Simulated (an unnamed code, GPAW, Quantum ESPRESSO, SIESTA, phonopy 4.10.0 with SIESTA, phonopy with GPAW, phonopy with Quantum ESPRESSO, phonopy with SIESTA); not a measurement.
# WS2 (P-6m2): frozen phonons in the unit cell, part 3 of 3

Aim: the zone-centre modes of WS2 (P-6m2) from the forces on displaced atoms, in more than one program.

Quantum ESPRESSO 7.5; DFT LDA, scalar-relativistic, plane waves, JTH PAW pseudopotentials (first level; the others are named where they enter).

So far, highest optical zone-centre mode (no LO-TO term) (cm⁻¹): step 5 (force constants by phonopy, Quantum ESPRESSO LDA (own cell)) 443; step 8 (force constants by phonopy, GPAW LDA (own cell)) 442; step 12 (from forces to phonons, SIESTA LDA DZP) 444.

### 15. Forces on displaced atoms, SIESTA LDA TZP

Level of this step: DFT LDA, numerical atomic orbitals (TZP), PseudoDojo norm-conserving pseudopotentials converted to PSML (SIESTA).

In this tall cell the chosen directions point almost along c, so the in-plane shifts are only some thousandths of an Å and the in-plane and shear modes carry more noise.

The input, forces.py:

```python
import os
import numpy as np
from ase.io import read, write
from ase.units import Rydberg
from ase.calculators.siesta import Siesta
from ase.calculators.siesta.parameters import Species
from glob import glob

def calculator(label):
    return Siesta(label='siesta', directory=label, command='mpirun -n 2 siesta < PREFIX.fdf > PREFIX.out', xc='PW92', basis_set='TZP',
                  energy_shift=0.02 * Rydberg, mesh_cutoff=800 * Rydberg, spin='non-polarized', pseudo_path=os.path.abspath('pseudo'), symlink_pseudos=True,
                  species=[Species(symbol=e, basis_set='TZP', pseudopotential=e + '.psml') for e in ['W', 'S']],
                  fdf_arguments={'kgrid.MonkhorstPack': ['9 0 0 0.0', '0 9 0 0.0', '0 0 1 0.0'], 'SCF.DM.Tolerance': 1e-6, 'MaxSCFIterations': 200, 'SCF.MustConverge': True,
                                 'ElectronicTemperature': '0.01 eV', 'SCF.Mixer.Weight': 0.2, 'SCF.Mixer.History': 8, 'Diag.ParallelOverK': True,
                                 'Grid.CellSampling': ['0.5 0.5 0.0', '0.5 0.0 0.5', '0.0 0.5 0.5']})

forces = []
for name in sorted(glob('POSCAR-*')):
    atoms = read(name, format='vasp')
    atoms.calc = calculator(name.replace('POSCAR', 'disp'))
    forces.append(atoms.get_forces())
    print(name, 'energy', round(atoms.get_potential_energy(), 6), 'eV  largest force', round(float(abs(forces[-1]).max()), 5), 'eV/A', flush=True)
np.save('forces.npy', np.array(forces))
```

The input, POSCAR:

```
W  S 
 1.0000000000000000
     3.1258300569792912    0.0000000000000000    0.0000000000000000
    -1.5629150034896455    2.7070482516907828    0.0000000000000000
     0.0000000000000000    0.0000000000000000   20.0000000000000000
 W   S  
   1   2
Direct
  0.3333333333333333  0.6666666666666666  0.5000000000000000
  0.6666666666666666  0.3333333333333333  0.5781244000000000
  0.6666666666666666  0.3333333333333333  0.4218756000000000
```

The input, displace.py:

```python
import phonopy
from phonopy.interface.calculator import read_crystal_structure, write_supercells_with_displacements

cell, info = read_crystal_structure('POSCAR', interface_mode='vasp')
ph = phonopy.Phonopy(cell, supercell_matrix=[1, 1, 1], primitive_matrix='P')
ph.generate_displacements(distance=0.03)
write_supercells_with_displacements('vasp', ph.supercell, ph.supercells_with_displacements)
ph.save('phonopy_disp.yaml')
print(len(ph.supercells_with_displacements), 'displaced supercells of', len(ph.supercell), 'atoms')
```

Started as:

```
$ python displace.py
$ python forces.py
```

What it wrote:

```text
POSCAR-001 energy -2667.694081 eV  largest force 1.02055 eV/A
POSCAR-002 energy -2667.70092 eV  largest force 0.55923 eV/A
POSCAR-003 energy -2667.700695 eV  largest force 0.58996 eV/A
```

Numbers from this step:

```yaml
net_force_left_over_by_displaced_cell: 0.00154, 0.0023, 0.00252 eV/Å
```

The largest force components lie between 0.56 and 1.0 eV/Å.

### 16. From forces to phonons, SIESTA LDA TZP

The input, phonons.py:

```python
import numpy as np
import phonopy

ph = phonopy.load('phonopy_disp.yaml', produce_fc=False, is_nac=False)
f = np.load('forces.npy')
ph.forces = f - f.mean(axis=1, keepdims=True)
ph.produce_force_constants()
ph.symmetrize_force_constants()
ph.run_qpoints([[0, 0, 0]])
print('THz', np.round(ph.qpoints.frequencies[0], 3))
ph.set_irreps([0, 0, 0], degeneracy_tolerance=0.05)
ph.show_irreps()
```

Started as:

```
$ python phonons.py
```

What it wrote:

```text
THz [-0.     0.     0.     9.092  9.092 10.931 10.931 12.816 13.305]

-------------------------------
  Irreducible representations
-------------------------------
q-point: [0. 0. 0.]
Point group: -6m2
Point group at q-point: -6m2

Original rotation matrices:

     1         2         3         4         5         6
 --------  --------  --------  --------  --------  --------
  1  0  0  -1  1  0   0 -1  0   1  0  0  -1  1  0   0 -1  0
  0  1  0  -1  0  0   1 -1  0   0  1  0  -1  0  0   1 -1  0
  0  0  1   0  0 -1   0  0  1   0  0 -1   0  0  1   0  0 -1

     7         8         9        10        11        12
 --------  --------  --------  --------  --------  --------
[...]
Transformation matrix:

 1.000  0.000  0.000
 0.000  1.000  0.000
 0.000  0.000  1.000

Rotation matrices after transformation matrix:

     E        S3        C3        sgh       C3        S3
 --------  --------  --------  --------  --------  --------
[...]
C'2       sgv       C'2       sgv       C'2       sgv
 --------  --------  --------  --------  --------  --------
[...]
-1  0  0   1 -1  0   0  1  0  -1  0  0   1 -1  0   0  1  0
  0  0 -1   0  0  1   0  0 -1   0  0  1   0  0 -1   0  0  1

Character table:

  1 (  -0.000): Not found. Try adjusting tolerance value in IRREPS.
    ( 3,   0.0) ( 2, 180.0) ( 0,   0.0) ( 1,   0.0) ( 0,   0.0) ( 2, 180.0)
    ( 1, 180.0) ( 1,   0.0) ( 1, 180.0) ( 1,   0.0) ( 1, 180.0) ( 1,   0.0)

  4 (   9.092): E''
    ( 2,   0.0) ( 1,   0.0) ( 1, 180.0) ( 2, 180.0) ( 1, 180.0) ( 1,   0.0)
[...]
6 (  10.931): E'
[...]
8 (  12.816): A1'
[...]
9 (  13.305): A2''
    ( 1,   0.0) ( 1, 180.0) ( 1,   0.0) ( 1, 180.0) ( 1,   0.0) ( 1, 180.0)
    ( 1, 180.0) ( 1,   0.0) ( 1, 180.0) ( 1,   0.0) ( 1, 180.0) ( 1,   0.0)
```

Numbers from this step:

| Quantity | Value |
| --- | --- |
| highest optical zone-centre mode (no LO-TO term) | 443.8 cm⁻¹ |
| lowest optical zone-centre mode | 303.3 cm⁻¹ |

No LO-TO term; unit eigenvectors of the mass-weighted matrix. Modes at Γ, with each element's share of the kinetic energy:

```csv
mode,frequency (cm⁻¹),W %,S %
1,0.0,74,26
2,0.0,74,26
3,0.0,74,26
4,303.3,0,100
5,303.3,0,100
6,364.6,26,74
7,364.6,26,74
8,427.5,0,100
9,443.8,26,74
```

The highest optical mode goes from 443.2 cm⁻¹ in the first level to 443.8 cm⁻¹ in the same cell.

### 17. Side by side: Quantum ESPRESSO LDA JTH PAW 40 (own cell) and SIESTA LDA TZP

Modes are paired by rank here, not by symmetry.

The SIESTA run has an energy shift of 0.02 Ry.

Numbers from this step:

- root-mean-square difference: 3.51 cm⁻¹
- largest difference: 5.89 cm⁻¹

Mode numbers are those of the first run; the acoustic modes at Γ are left out. Frequencies side by side, by row:

```csv
q (reciprocal lattice),mode,Quantum ESPRESSO LDA JTH PAW 40 (own cell) (cm⁻¹),SIESTA LDA TZP (cm⁻¹)
0 0 0,4,300.1,303.3
0 0 0,5,300.1,303.3
0 0 0,6,361.5,364.6
0 0 0,7,361.5,364.6
0 0 0,8,421.6,427.5
0 0 0,9,443.2,443.8
```

The largest difference on the solved modes is 5.9 cm⁻¹, 1.3 % of the first level's highest frequency, between 422 and 427 cm⁻¹ as paired by rank.

### 18. The ladder

Results are set side by side.

Optical modes at the zone centre, no LO-TO term. Levels:

```csv
level,volume (Å³/atom),highest (cm⁻¹),median (cm⁻¹),lowest optical (cm⁻¹),imaginary modes
Quantum ESPRESSO LDA JTH PAW 40 (own cell),56.41,443.2,361.5,300.1,0
GPAW LDA 600 (own cell),56.29,442.4,360.8,299.1,0
SIESTA LDA DZP,56.41,444,359.8,295.8,0
SIESTA LDA TZP,56.41,443.8,364.6,303.3,0
```

The highest mode spans 442.4 to 444.0 cm⁻¹ over the rows.

### 19. Outcome

```yaml
space_group_after_relaxation: P-6m2
highest_and_lowest_optical_mode_quantum_espresso_lda_jth_paw_40_own_cell: 443 and 300 cm⁻¹
highest_and_lowest_optical_mode_gpaw_lda_600_own_cell: 442 and 299 cm⁻¹
highest_and_lowest_optical_mode_siesta_lda_dzp: 444 and 296 cm⁻¹
highest_and_lowest_optical_mode_siesta_lda_tzp: 444 and 303 cm⁻¹
highest_optical_zone_centre_mode_no_lo_to_term_first_level: 443.2 cm⁻¹
```

With Quantum ESPRESSO LDA the optical modes of WS2 at the zone centre run from 300 to 443 cm⁻¹, so it is stable at Γ. In the first level's cell, SIESTA LDA DZP misses Quantum ESPRESSO LDA JTH PAW 40 by 0.64 %, and SIESTA LDA TZP, the farthest, misses it by 0.79 % of its highest frequency (root mean square). Each in its own relaxed cell, GPAW LDA 600 misses Quantum ESPRESSO LDA JTH PAW 40 by 0.18 % of its highest frequency (root mean square). Of the further levels GPAW LDA 600 (own cell) and SIESTA LDA DZP stand closest, 0.50 % apart by the same measure. Where modes are paired by rank, a crossing of modes can hide larger changes than these shares show. No row of the table has an imaginary mode at the zone centre; other wavevectors were not solved. These are harmonic frequencies at zero temperature: anharmonic shifts and linewidths and thermal expansion are left out. Spin-orbit coupling is left out, which can matter for the heavy elements here. The sheet is repeated along c with vacuum between and no cut of the Coulomb interaction. The unnamed code's run uses PAW files made for PBE under another functional. The sheet was typed on a prototype.

[Host names and launcher messages were left out of these logs when they were recorded.]

[Logs are printed without paths, hosts, clocks, repeated set-up lines and the standing remarks that a program may print on its own settings, such as how far it seeks lower states.]

[Hosts, paths, dates, database ids (printed as entryN), source tags and the programs' standing remarks are cut or masked in the printed files.]
